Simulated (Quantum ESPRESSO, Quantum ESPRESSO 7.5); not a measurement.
**F on top sites of TaN(001), stepped through the coverage**

What law, if any, do the results for F on top sites of TaN(001) follow against the coverage?

Main program and level: Quantum ESPRESSO 7.5; plane-wave DFT, PBE, GBRV ultrasoft pseudopotentials.

This is a report of a sequence of runs, with most program output left out.

## 1. The structure

Symmetry: Fm-3m, No. 225, cubic system. The conventional cell has a = 4.420 Å, b = 4.420 Å, c = 4.420 Å, α = 90.00°, β = 90.00°, γ = 90.00°. Nearest to Ta lie 6 N at 2.21 Å. Nearest to N lie 6 Ta at 2.21 Å. Farther neighbours and most contacts between anions are not listed.

Set-up: Slabs of 3 layers, covered on the upper face; adsorbates and the top layer relax in a periodic cell, the rest is held (the clean slab relaxes both outer layers); a run under open boundaries (ESM, bc1) gives both vacuum levels. Cells of one to 6 surface sites carry the coverages, on meshes of like density; cold smearing of 0.02 Ry. The slabs take the lattice constants of the bulk relaxed by the same program.

Members 0.25, 0.3333, 0.5 and 0.6667 took the same steps and show in the table alone.

This run has no spin polarisation although its electron count is odd. A spin-polarised state was not tried and may lie lower.

## 2. Relaxing cell and ions of the reference

The bulk crystal is relaxed in cell and atoms; the members are built on its lattice constants.

File ref.vc.in:

```
&control
  prefix = 'ref.vc'
  outdir = './out'
  pseudo_dir = './pseudo'
  nstep = 40
  forc_conv_thr = 0.0003
  calculation = 'vc-relax'
/
&system
  ibrav = 0
  nat = 4
  ntyp = 2
  ecutwfc = 50
  ecutrho = 250
  occupations = 'smearing'
  smearing = 'mv'
  degauss = 0.02
/
&electrons
  conv_thr = 1e-09
  mixing_beta = 0.4
  electron_maxstep = 120
/
&ions
/
&cell
  press_conv_thr = 0.3
/
ATOMIC_SPECIES
  Ta  180.9479  ta_pbe_v1.uspp.F.UPF
  N   14.0070  n_pbe_v1.2.uspp.F.UPF
CELL_PARAMETERS angstrom
  3.12541197284454 0.00000000000000 0.00000000000000
  0.00000000000000 3.12541197284454 0.00000000000000
  0.00000000000000 0.00000000000000 4.42000000000000
ATOMIC_POSITIONS crystal
  Ta  0.000000000000 0.000000000000 0.000000000000
  N   0.500000000000 0.500000000000 0.000000000000
  Ta  0.500000000000 0.500000000000 0.500000000000
  N   0.000000000000 0.000000000000 0.500000000000
K_POINTS automatic
  13 13 9 0 0 0
```

The run is started by

```
> OMP_NUM_THREADS=1 mpirun -n 16 pw.x -nk 16 -in ref.vc.in > ref.vc.out
```

The job ended after 36 s (16 MPI ranks of Arm Neoverse V1, shared host; peak memory 1.1 GiB; 9.6 min of CPU time).

Step by step:

| step | energy less that of the first step (eV) | largest force (eV/Å) | volume (Å³) |
| --- | --- | --- | --- |
| 1 | 0.0000 | 0.0000 | 43.18 |
| 2 | -0.0003 | 0.0000 | 42.95 |
| 3 | -0.0005 | 0.0000 | 43.05 |
| 4 | -0.0005 | 0.0000 | 43.04 |
| 5 | -0.0003 | 0.0000 | 43.04 |

| cell as run | before | after | change |
| --- | --- | --- | --- |
| a (Å) | 3.125 | 3.121 | -0.1 % |
| b (Å) | 3.125 | 3.121 | -0.1 % |
| c (Å) | 4.420 | 4.420 | -0.0 % |
| volume (Å³/atom) | 10.79 | 10.76 | -0.3 % |

Final coordinates:

```xyz
4
Lattice="3.1208 0.0000 0.0000 0.0000 3.1208 0.0000 0.0000 0.0000 4.4196" Properties=species:S:1:pos:R:3 pbc="T T T"
Ta    0.0000    0.0000    0.0000
N     1.5604    1.5604    0.0000
Ta    1.5604    1.5604    2.2098
N     0.0000    0.0000    2.2098
```

 The last row is no step: it is a fresh SCF in the final cell with a new plane-wave basis, +0 meV from the row before.

This step gave:

* free energy: -4412.2741 eV
* Fermi energy: 21.41 eV

## 3. Ground state of the reference

A bulk run at that cell gives the reference energy and levels.

File ref.bulk.in:

```
&control
  prefix = 'ref.bulk'
  outdir = './out'
  pseudo_dir = './pseudo'
  calculation = 'scf'
  tprnfor = .true.
/
&system
  ibrav = 0
  nat = 4
  ntyp = 2
  ecutwfc = 40
  ecutrho = 200
  occupations = 'smearing'
  smearing = 'mv'
  degauss = 0.02
/
&electrons
  conv_thr = 1e-09
  mixing_beta = 0.4
  electron_maxstep = 120
/
ATOMIC_SPECIES
  Ta  180.9479  ta_pbe_v1.uspp.F.UPF
  N   14.0070  n_pbe_v1.2.uspp.F.UPF
CELL_PARAMETERS angstrom
  3.12077692700000 0.00000000000000 0.00000000000000
  0.00000000000000 3.12077692700000 0.00000000000000
  0.00000000000000 0.00000000000000 4.41962110400000
ATOMIC_POSITIONS crystal
  Ta  0.000000000000 0.000000000000 0.000000000000
  N   0.500000000000 0.500000000000 0.000000000000
  Ta  0.500000000000 0.500000000000 0.500000000000
  N   0.000000000000 0.000000000000 0.500000000000
K_POINTS automatic
  13 13 9 0 0 0
```

The run is started by

```
> OMP_NUM_THREADS=1 mpirun -n 16 pw.x -nk 16 -in ref.bulk.in > ref.bulk.out
```

Wall time 7.1 s (16 MPI ranks); peak memory 0.94 GiB; 1.9 min of CPU time.

This step gave:

| Quantity | Value |
| --- | --- |
| free energy | -4412.1903 eV |

## 4. Relaxing the ions of the reference

The free molecule gives the reference for adsorption energies.

System of this step: F2 molecule in a box. The cell holds 2 atoms: 2 F. Cell: a = 11.000 Å, b = 11.500 Å, c = 13.000 Å, α = 90.0°, β = 90.0°, γ = 90.0°. Vacuum lies along a, b and c.

File ref.gas.in:

```
&control
  prefix = 'ref.gas'
  outdir = './out'
  pseudo_dir = './pseudo'
  nstep = 40
  forc_conv_thr = 0.001
  calculation = 'relax'
/
&system
  ibrav = 0
  nat = 2
  ntyp = 1
  ecutwfc = 40
  ecutrho = 200
  occupations = 'smearing'
  smearing = 'gaussian'
  degauss = 0.002
/
&electrons
  conv_thr = 1e-07
  mixing_beta = 0.4
  electron_maxstep = 120
/
&ions
/
ATOMIC_SPECIES
  F   18.9984  f_pbe_v1.4.uspp.F.UPF
CELL_PARAMETERS angstrom
  11.00000000000000 0.00000000000000 0.00000000000000
  0.00000000000000 11.50000000000000 0.00000000000000
  0.00000000000000 0.00000000000000 13.00000000000000
ATOMIC_POSITIONS crystal
  F   0.500000000000 0.500000000000 0.445384615385
  F   0.500000000000 0.500000000000 0.554615384615
K_POINTS automatic
  1 1 1 0 0 0
```

The run is started by

```
> OMP_NUM_THREADS=1 mpirun -n 16 pw.x -nk 1 -in ref.gas.in > ref.gas.out
```

It took 2 s on 16 MPI ranks; peak memory 0.09 GiB.

The forces lay under the threshold from the start, so no ionic step was taken.

Read from the output:

* free energy: -1318.6309 eV
* Fermi energy: -7.927 eV

## 5. Relaxation with pw.x, 0 ML

What the set-up leaves free in this member is relaxed.

System of this step: TaN(001), 3 layers, 1 sites a cell. The cell holds 6 atoms: 3 Ta and 3 N. Cell: a = 3.121 Å, b = 3.121 Å, c = 18.418 Å, α = 90.0°, β = 90.0°, γ = 90.0°. It derives from TaN. Vacuum lies along c.

File m0.relax.in:

```
&control
  prefix = 'm0.relax'
  outdir = './out'
  pseudo_dir = './pseudo'
  nstep = 70
  forc_conv_thr = 0.0015
  calculation = 'relax'
/
&system
  ibrav = 0
  nat = 6
  ntyp = 2
  ecutwfc = 40
  ecutrho = 200
  occupations = 'smearing'
  smearing = 'mv'
  degauss = 0.02
/
&electrons
  conv_thr = 1e-07
  mixing_beta = 0.3
  electron_maxstep = 120
  mixing_mode = 'local-TF'
/
&ions
/
ATOMIC_SPECIES
  Ta  180.9479  ta_pbe_v1.uspp.F.UPF
  N   14.0070  n_pbe_v1.2.uspp.F.UPF
CELL_PARAMETERS angstrom
  3.12077692700000 0.00000000000000 0.00000000000000
  0.00000000000000 3.12077692700000 0.00000000000000
  0.00000000000000 0.00000000000000 18.41842098092308
ATOMIC_POSITIONS crystal
  Ta  0.000000000000 0.000000000000 0.380021715527
  N   0.500000000000 0.500000000000 0.380021715527
  Ta  0.500000000000 0.500000000000 0.500000000000 0 0 0
  N   0.000000000000 0.000000000000 0.500000000000 0 0 0
  Ta  0.000000000000 0.000000000000 0.619978284473
  N   0.500000000000 0.500000000000 0.619978284473
K_POINTS automatic
  7 7 1 0 0 0
```

The run is started by

```
> OMP_NUM_THREADS=1 mpirun -n 16 pw.x -nk 2 -in m0.relax.in > m0.relax.out
```

Wall time 51 s (16 MPI ranks); peak memory 1.1 GiB; 14 min of CPU time.

Relaxation path:

| step | energy less that of the first step (eV) | largest force (eV/Å) |
| --- | --- | --- |
| 1 | 0.0000 | 1.6302 |
| 2 | -0.1802 | 1.1813 |
| 3 | -0.3137 | 0.7468 |
| 4 | -0.4272 | 0.3689 |
| 5 | -0.4263 | 0.7708 |
| 6 | -0.4459 | 0.1580 |
| 7 | -0.4474 | 0.1332 |
| 8 | -0.4492 | 0.1115 |
| 9 | -0.4508 | 0.0359 |
| 10 | -0.4509 | 0.0028 |

The atoms that moved most (Å):

| atom | dx | dy | dz | length |
| --- | --- | --- | --- | --- |
| N6 | 0.000 | 0.000 | 0.169 | 0.169 |
| N2 | 0.000 | 0.000 | -0.169 | 0.169 |
| Ta1 | 0.000 | 0.000 | 0.138 | 0.138 |
| Ta5 | 0.000 | 0.000 | -0.138 | 0.138 |

The relaxation lowers the energy by 75 meV an atom. On the free atoms the largest force ends at 0.003 eV/Å.

Read from the output:

* free energy: -6616.7282 eV
* Fermi energy: 5.537 eV

## 6. Self-consistent run, 0 ML

A run under open boundaries on these atoms gives the vacuum levels.

File m0.esm.in:

```
&control
  prefix = 'm0.esm'
  outdir = './out'
  pseudo_dir = './pseudo'
  calculation = 'scf'
  tprnfor = .true.
/
&system
  ibrav = 0
  nat = 6
  ntyp = 2
  ecutwfc = 40
  ecutrho = 200
  occupations = 'smearing'
  smearing = 'mv'
  degauss = 0.02
  assume_isolated = 'esm'
  esm_bc = 'bc1'
/
&electrons
  conv_thr = 1e-07
  mixing_beta = 0.25
  electron_maxstep = 160
  mixing_mode = 'local-TF'
  mixing_ndim = 12
/
ATOMIC_SPECIES
  Ta  180.9479  ta_pbe_v1.uspp.F.UPF
  N   14.0070  n_pbe_v1.2.uspp.F.UPF
CELL_PARAMETERS angstrom
  3.12077692700000 0.00000000000000 0.00000000000000
  0.00000000000000 3.12077692700000 0.00000000000000
  0.00000000000000 0.00000000000000 18.41842098092308
ATOMIC_POSITIONS crystal
  Ta  0.000000000000 0.000000000000 -0.112478443900
  N   0.500000000000 0.500000000000 -0.129175679400
  Ta  0.500000000000 0.500000000000 0.000000000000
  N   0.000000000000 0.000000000000 0.000000000000
  Ta  0.000000000000 0.000000000000 0.112478443900
  N   0.500000000000 0.500000000000 0.129175679400
K_POINTS automatic
  7 7 1 0 0 0
```

The run is started by

```
> OMP_NUM_THREADS=1 mpirun -n 16 pw.x -nk 2 -in m0.esm.in > m0.esm.out
```

The job ended after 17 s (16 MPI ranks; peak memory 1.1 GiB).

Read from the output:

* free energy: -6616.7286 eV
* Fermi energy: -3.363 eV
* vacuum line at the lower end of the cell, over the Fermi level: 3.363 eV
* vacuum line at the upper end of the cell, over the Fermi level: 3.363 eV

Electrostatic potential energy of an electron; zero at the Fermi level. Potential energy, planar mean against z:

| z (Å) | potential energy, planar mean (eV) |
| --- | --- |
| -9 | 3.36 |
| -8 | 3.36 |
| -7 | 3.36 |
| -6 | 3.35 |
| -5 | 3.28 |
| -4 | 2.72 |
| -3 | -3.87 |
| -2 | -11.8 |
| -1 | -5.19 |
| 0 | -17.0 |
| 1 | -5.19 |
| 2 | -11.8 |
| 3 | -3.87 |
| 4 | 2.72 |
| 5 | 3.28 |
| 6 | 3.35 |
| 7 | 3.36 |
| 8 | 3.36 |
| 9 | 3.36 |

The vacuum levels are read from the outermost 0.7 Å of the cell on either side.

Inside the slab this potential holds the local part of the pseudopotentials, which can be repulsive at the nuclei; only its value in the vacuum has a meaning of its own.

## 7. Relaxation with pw.x, 0.1667 ML

System of this step: TaN(001), 3 layers, 6 sites a cell, 1 F on top sites. The cell holds 37 atoms: 18 Ta, 18 N and 1 F. Its edges and angles: a = 9.362 Å, b = 6.242 Å, c = 20.688 Å, α = 90.0°, β = 90.0°, γ = 90.0°. It derives from TaN. Vacuum lies along c.

File m1.relax.in:

```
&control
  prefix = 'm1.relax'
  outdir = './out'
  pseudo_dir = './pseudo'
  nstep = 70
  forc_conv_thr = 0.0015
  calculation = 'relax'
/
&system
  ibrav = 0
  nat = 37
  ntyp = 3
  ecutwfc = 40
  ecutrho = 200
  occupations = 'smearing'
  smearing = 'mv'
  degauss = 0.02
/
&electrons
  conv_thr = 1e-07
  mixing_beta = 0.3
  electron_maxstep = 120
  mixing_mode = 'local-TF'
/
&ions
/
ATOMIC_SPECIES
  Ta  180.9479  ta_pbe_v1.uspp.F.UPF
  N   14.0070  n_pbe_v1.2.uspp.F.UPF
  F   18.9984  f_pbe_v1.4.uspp.F.UPF
CELL_PARAMETERS angstrom
  9.36233078100000 0.00000000000000 0.00000000000000
  0.00000000000000 6.24155385400000 0.00000000000000
  0.00000000000000 0.00000000000000 20.68822638953846
ATOMIC_POSITIONS crystal
  Ta  0.000000000000 0.000000000000 0.338327694538 0 0 0
  Ta  0.000000000000 0.500000000000 0.338327694538 0 0 0
  Ta  0.333333333300 0.000000000000 0.338327694538 0 0 0
  Ta  0.333333333300 0.500000000000 0.338327694538 0 0 0
  Ta  0.666666666700 0.000000000000 0.338327694538 0 0 0
  Ta  0.666666666700 0.500000000000 0.338327694538 0 0 0
  N   0.166666666700 0.250000000000 0.338327694538 0 0 0
  N   0.166666666700 0.750000000000 0.338327694538 0 0 0
[... 25 atom lines left out ...]
  N   0.500000000000 0.750000000000 0.551957467376
  N   0.833333333300 0.250000000000 0.551957467376
  N   0.833333333300 0.750000000000 0.551957467376
  F   0.000000000000 0.000000000000 0.661672305462
K_POINTS automatic
  3 4 1 0 0 0
```

The run is started by

```
> OMP_NUM_THREADS=1 mpirun -n 16 pw.x -nk 1 -in m1.relax.in > m1.relax.out
```

It took 57 min on 16 MPI ranks; peak memory 4.6 GiB.

The steps of the relaxation:

| step | energy less that of the first step (eV) | largest force (eV/Å) |
| --- | --- | --- |
| 1 | 0.0000 | 2.8587 |
| 2 | -0.7828 | 2.5983 |
| 3 | -1.3767 | 1.8794 |
| 4 | -1.7792 | 1.2026 |
| 5 | -1.8328 | 0.6598 |
| 6 | -1.8613 | 0.3082 |
| 7 | -1.8805 | 0.2751 |
| 8 | -1.8931 | 0.2860 |
| 9 | -1.9056 | 0.2316 |
| 10 | -1.9139 | 0.1564 |
| 11 | -1.9195 | 0.1568 |
| 12 | -1.9262 | 0.1904 |
| 13 | -1.9353 | 0.2142 |
| 14 | -1.9437 | 0.1862 |
| 15 | -1.9462 | 0.1036 |
| 16 | -1.9471 | 0.0302 |

The atoms that moved most (Å):

| atom | dx | dy | dz | length |
| --- | --- | --- | --- | --- |
| N34 | 0.000 | -0.003 | 0.326 | 0.326 |
| N33 | 0.000 | 0.003 | 0.326 | 0.326 |
| F37 | 0.000 | 0.000 | -0.269 | 0.269 |
| Ta29 | -0.079 | 0.000 | -0.111 | 0.136 |
| Ta27 | 0.079 | 0.000 | -0.111 | 0.136 |
| Ta26 | 0.000 | 0.000 | -0.136 | 0.136 |
| Ta28 | 0.080 | 0.000 | -0.106 | 0.132 |
| Ta30 | -0.080 | 0.000 | -0.106 | 0.132 |

The relaxation lowers the energy by 53 meV an atom. On the free atoms the largest force ends at 0.030 eV/Å.

Read from the output:

- free energy: -40363.1467 eV
- Fermi energy: 4.253 eV

## 8. SCF with pw.x, 0.1667 ML

File m1.esm.in:

```
&control
  prefix = 'm1.esm'
  outdir = './out'
  pseudo_dir = './pseudo'
  calculation = 'scf'
  tprnfor = .true.
/
&system
  ibrav = 0
  nat = 37
  ntyp = 3
  ecutwfc = 40
  ecutrho = 200
  occupations = 'smearing'
  smearing = 'mv'
  degauss = 0.02
  assume_isolated = 'esm'
  esm_bc = 'bc1'
/
&electrons
  conv_thr = 1e-07
  mixing_beta = 0.25
  electron_maxstep = 160
  mixing_mode = 'local-TF'
  mixing_ndim = 12
/
ATOMIC_SPECIES
  Ta  180.9479  ta_pbe_v1.uspp.F.UPF
  N   14.0070  n_pbe_v1.2.uspp.F.UPF
  F   18.9984  f_pbe_v1.4.uspp.F.UPF
CELL_PARAMETERS angstrom
  9.36233078100000 0.00000000000000 0.00000000000000
  0.00000000000000 6.24155385400000 0.00000000000000
  0.00000000000000 0.00000000000000 20.68822638953846
ATOMIC_POSITIONS crystal
  Ta  0.000000000000 0.000000000000 -0.155163194550
  Ta  0.000000000000 0.500000000000 -0.155163194550
  Ta  0.333333333300 0.000000000000 -0.155163194550
  Ta  0.333333333300 0.500000000000 -0.155163194550
  Ta  0.666666666700 0.000000000000 -0.155163194550
  Ta  0.666666666700 0.500000000000 -0.155163194550
  N   0.166666666700 0.250000000000 -0.155163194550
  N   0.166666666700 0.750000000000 -0.155163194550
[... 25 atom lines left out ...]
  N   0.500000000000 0.749561582400 0.074203764550
  N   0.829840120900 0.251740622800 0.062618056350
  N   0.829840120900 0.748259377200 0.062618056350
  F   0.000000000000 0.000000000000 0.155163194550
K_POINTS automatic
  3 4 1 0 0 0
```

The run is started by

```
> OMP_NUM_THREADS=1 mpirun -n 16 pw.x -nk 1 -in m1.esm.in > m1.esm.out
```

Run time: 14 min. Hardware: 16 MPI ranks; peak memory 4.5 GiB; 3.8 h of CPU time.

Read from the output:

* free energy: -40363.1442 eV
* Fermi energy: -3.972 eV
* vacuum line at the lower end of the cell, over the Fermi level: 3.801 eV
* vacuum line at the upper end of the cell, over the Fermi level: 4.143 eV

Inside the slab this potential holds the local part of the pseudopotentials, which can be repulsive at the nuclei; only its value in the vacuum has a meaning of its own.

## 9. Relaxation with pw.x, 0.75 ML

System of this step: TaN(001), 3 layers, 4 sites a cell, 3 F on top sites. The cell holds 27 atoms: 12 Ta, 12 N and 3 F. Cell: a = 6.242 Å, b = 6.242 Å, c = 20.688 Å, α = 90.0°, β = 90.0°, γ = 90.0°. It derives from TaN. Vacuum lies along c.

File m6.relax.in:

```
&control
  prefix = 'm6.relax'
  outdir = './out'
  pseudo_dir = './pseudo'
  nstep = 70
  forc_conv_thr = 0.0015
  calculation = 'relax'
/
&system
  ibrav = 0
  nat = 27
  ntyp = 3
  ecutwfc = 40
  ecutrho = 200
  occupations = 'smearing'
  smearing = 'mv'
  degauss = 0.02
/
&electrons
  conv_thr = 1e-07
  mixing_beta = 0.3
  electron_maxstep = 120
  mixing_mode = 'local-TF'
/
&ions
/
ATOMIC_SPECIES
  Ta  180.9479  ta_pbe_v1.uspp.F.UPF
  N   14.0070  n_pbe_v1.2.uspp.F.UPF
  F   18.9984  f_pbe_v1.4.uspp.F.UPF
CELL_PARAMETERS angstrom
  6.24155385400000 0.00000000000000 0.00000000000000
  0.00000000000000 6.24155385400000 0.00000000000000
  0.00000000000000 0.00000000000000 20.68822638953846
ATOMIC_POSITIONS crystal
  Ta  0.000000000000 0.500000000000 0.338327694538 0 0 0
  Ta  0.500000000000 0.000000000000 0.338327694538 0 0 0
  Ta  0.500000000000 0.500000000000 0.338327694538 0 0 0
  Ta  0.000000000000 0.000000000000 0.338327694538 0 0 0
  N   0.250000000000 0.750000000000 0.338327694538 0 0 0
  N   0.750000000000 0.250000000000 0.338327694538 0 0 0
  N   0.750000000000 0.750000000000 0.338327694538 0 0 0
  N   0.250000000000 0.250000000000 0.338327694538 0 0 0
[... 15 atom lines left out ...]
  N   0.250000000000 0.250000000000 0.551957467376
  F   0.000000000000 0.500000000000 0.661672305462
  F   0.500000000000 0.000000000000 0.661672305462
  F   0.500000000000 0.500000000000 0.661672305462
K_POINTS automatic
  4 4 1 0 0 0
```

The run is started by

```
> OMP_NUM_THREADS=1 mpirun -n 16 pw.x -nk 1 -in m6.relax.in > m6.relax.out
```

The job ended after 18 min (16 MPI ranks; peak memory 3.1 GiB; 4.8 h of CPU time).

Step by step:

| step | energy less that of the first step (eV) | largest force (eV/Å) |
| --- | --- | --- |
| 1 | 0.0000 | 4.4812 |
| 2 | -1.9869 | 3.5568 |
| 3 | -3.2015 | 1.1751 |
| 4 | -3.2997 | 1.1809 |
| 5 | -3.3681 | 0.6374 |
| 6 | -3.4030 | 0.4581 |
| 7 | -3.4149 | 0.3479 |
| 8 | -3.4258 | 0.1810 |
| 9 | -3.4322 | 0.1509 |
| 10 | -3.4349 | 0.2081 |
| 11 | -3.4379 | 0.1877 |
| 12 | -3.4401 | 0.0616 |
| 13 | -3.4403 | 0.0261 |

The atoms that moved most (Å):

| atom | dx | dy | dz | length |
| --- | --- | --- | --- | --- |
| F27 | 0.000 | 0.000 | -0.291 | 0.291 |
| F25 | 0.000 | 0.000 | -0.289 | 0.289 |
| F26 | 0.000 | 0.000 | -0.289 | 0.289 |
| Ta20 | 0.000 | 0.000 | -0.137 | 0.137 |
| Ta19 | 0.000 | 0.000 | 0.096 | 0.096 |
| Ta18 | 0.000 | 0.000 | 0.089 | 0.089 |
| Ta17 | 0.000 | 0.000 | 0.089 | 0.089 |
| N23 | 0.015 | 0.015 | 0.065 | 0.068 |

The relaxation lowers the energy by 127 meV an atom. On the free atoms the largest force ends at 0.026 eV/Å.

This step gave:

* free energy: -28457.6002 eV
* Fermi energy: 3.938 eV

[end of part 1 of 2]

[Logs are printed without paths, hosts, clocks, repeated set-up lines and the standing remarks that a program may print on its own settings, such as how far it seeks lower states.]

[Hosts, paths, dates, database ids (printed as entryN), source tags and the programs' standing remarks are cut or masked in the printed files.]

[Maps of the electrostatic potential energy from the unnamed code leave out the sawtooth potential of an applied field or a dipole correction, so their vacuum need not be flat; planar profiles and work functions include it.]
